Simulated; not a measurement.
## KAg (built on the sites of a database entry of CsAu), mode at q = (0, -0.5, -0.5) of 25.7i cm⁻¹, pattern of space group no. 10: energy from the parent against largest atomic shift, fitted and tested on a withheld row

System: KAg (built on the sites of a database entry of CsAu), mode at q = (0, -0.5, -0.5) of 25.7i cm⁻¹, pattern of space group no. 10, 2 K and 2 Ag in the cell. Cell as run: a = 3.983, b = 5.633, c = 5.633 Å, angles 90.0, 90.0, 90.0°, 4 atoms. From the study “KAg (built on the sites of a database entry of CsAu): following an unstable mode”.

Method: DFT PBEsol, scalar-relativistic, plane waves, PAW. Settings shared by all rows: cutoff 420 eV, Methfessel-Paxton occupations, smearing width 0.15 eV. Each path keeps the symmetry of its pattern, so a lower phase may lie along a pattern not tried. The q mesh stands for a supercell only 8.0 Å across, so branches between the solved wavevectors are rough. The starting cell was built on a prototype and not taken from a measurement, so the phase need not exist.

Results; the value marked ? is withheld:

```tsv
largest atomic shift (Å)	energy from the parent (meV/atom)
0	0.00
0.04	-0.15
0.08	-0.59
0.14	?
0.22	-3.92
0.32	-7.14
0.45	-10.65
0.6	-11.28
```

**Question.** Fit the rows given and predict the energy from the parent at largest atomic shift = 0.14 Å.

**Law.** Measured from the parent, where it is zero, the energy is expanded in even powers of the amplitude, as for a mode whose two signs are alike. In symbols, E = c2 u² + c4 u⁴ + c6 u⁶, with energy from the parent in meV/atom.

**Fit.** Least squares on 6 rows gives c2 = -90.836, c4 = 219.536 and c6 = -150.712.

```tsv
largest atomic shift (Å)	computed	fit	computed − fit
0.04	-0.15	-0.145	-0.005
0.08	-0.59	-0.572	-0.018
0.22	-3.92	-3.899	-0.021
0.32	-7.14	-7.161	0.021
0.45	-10.65	-10.643	-0.007
0.6	-11.28	-11.281	0.001
```

The quadratic term is negative, so the parent is unstable along this mode; the fit's minimum lies at u = 0.547 Å, 11.6 meV/atom down.

**Prediction.** At largest atomic shift = 0.14 Å the law predicts -1.697 meV/atom. The computed value is -1.73 meV/atom, 0.033 below the prediction. The row lies between fitted rows, so this is an interpolation. The miss is 2.3 times the rms residual of the fit, 0.015.

Wall times in the study that this comes from, which may hold more runs than are used here (PBEsol, KAg, cutoff 420 eV), all on 4 threads of Arm Neoverse V2, shared host:

| run | atoms | k-mesh | q-mesh | runs | wall time |
| --- | --- | --- | --- | --- | --- |
| SCF | 2 | 6×6×6 | – | 1 | 0.45 s |
| cell relaxation | 2 | 10×10×10 | – | 3 | 2.2 to 4.3 s each |
| DFPT phonons | 2 | 10×10×10 | – | 1 | 10 s |
| DFPT phonons | 2 | 10×10×10 | 2×2×2 | 1 | 51 s |
| SCF | 4 | 10×8×8 | – | 24 | 4.8 to 9.5 s each |
| cell relaxation | 4 | 10×8×8 | – | 2 | 74 s to 2.4 min each |
| cell relaxation | 4 | 8×8×6 | – | 1 | 56 s |
| DFPT phonons | 4 | 8×8×6 | – | 1 | 77 s |
| cell relaxation | 4 | 8×8×10 | – | 1 | 15 s |
| DFPT phonons | 4 | 8×8×10 | – | 1 | 2.3 min |

[Logs are printed without paths, hosts, clocks, repeated set-up lines and the standing remarks that a program may print on its own settings, such as how far it seeks lower states.]

[Hosts, paths, dates, database ids (printed as entryN), source tags and the programs' standing remarks are cut or masked in the printed files.]
